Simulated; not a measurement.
Computed results, one entry a study.

```cif
data_pd
_symmetry_space_group_name_H-M 'P 1'
_symmetry_Int_Tables_number 1
_cell_length_a 8.2519
_cell_length_b 2.7506
_cell_length_c 22.8350
_cell_angle_alpha 90.000
_cell_angle_beta 90.000
_cell_angle_gamma 90.000
_cell_volume 518.31
loop_
_atom_site_label
_atom_site_type_symbol
_atom_site_fract_x
_atom_site_fract_y
_atom_site_fract_z
_atom_site_occupancy
Pd1 Pd 0.16667 0.50000 0.37224 1
Pd2 Pd 0.50000 0.50000 0.37224 1
Pd3 Pd 0.83333 0.50000 0.37224 1
Pd4 Pd 0.00000 0.00000 0.45741 1
Pd5 Pd 0.33333 0.00000 0.45741 1
Pd6 Pd 0.66667 0.00000 0.45741 1
Pd7 Pd 0.16667 0.50000 0.54226 1
Pd8 Pd 0.50593 0.50000 0.54666 1
Pd9 Pd 0.82741 0.50000 0.54666 1
Pd10 Pd 0.00392 0.00000 0.62811 1
Pd11 Pd 0.32942 0.00000 0.62811 1
_calc_subject 'Simulated STM of Pd(100)-(3x1) missing row'
_calc_method 'plane-wave DFT, PBE, built-in PAW; Tersoff-Hamann images (and 1 further level or step)'
_calc_program 'unnamed code'
_calc_settings_of_one_run 'cutoff 420 eV, 8×22×1 k-mesh, Fermi-Dirac occupations, smearing width 0.05 eV, surface Pd(100)-(3x1) missing row, biases (-0.1, -0.5, -1, 0.1, 0.5, 1) V, heights (2.5, 4) Å, PAW set soft 2'
_calc_cost '4 runs, 6.5 min in all on 4 threads of Arm Neoverse V2, shared host (the runs of this entry)'
_calc_notes 'The program’s warnings: xc potential rough in thin density. Windows of 0.1 eV or less hold few states of the mesh, so their images are sensitive to sampling. The in-plane cell was held at the value typed in, not relaxed. Spin-orbit coupling is left out, which matters for the bands of elements this heavy.'
_calc_work_function '4.88 eV'
_calc_filled_states_sample_bias_minus_0p1_v_setpoint_the_mean_density_at_4_a 'corrugation 0.87 Å, highest 1.4 Å off the nearest upper atom (Pd)'
_calc_filled_states_sample_bias_minus_0p5_v_setpoint_the_mean_density_at_4_a 'corrugation 0.79 Å, highest over Pd'
_calc_filled_states_sample_bias_minus_1_v_setpoint_the_mean_density_at_4_a 'corrugation 0.85 Å, highest 0.8 Å off the nearest upper atom (Pd)'
_calc_empty_states_sample_bias_plus_0p1_v_setpoint_the_mean_density_at_4_a 'corrugation 0.61 Å, highest over Pd'
_calc_empty_states_sample_bias_plus_0p5_v_setpoint_the_mean_density_at_4_a 'corrugation 0.80 Å, highest 1.4 Å off the nearest upper atom (Pd)'
_calc_empty_states_sample_bias_plus_1_v_setpoint_the_mean_density_at_4_a 'corrugation 0.67 Å, highest 1.4 Å off the nearest upper atom (Pd)'
```

[Logs are printed without paths, hosts, clocks, repeated set-up lines and the standing remarks that a program may print on its own settings, such as how far it seeks lower states.]

[Hosts, paths, dates, database ids (printed as entryN), source tags and the programs' standing remarks are cut or masked in the printed files.]
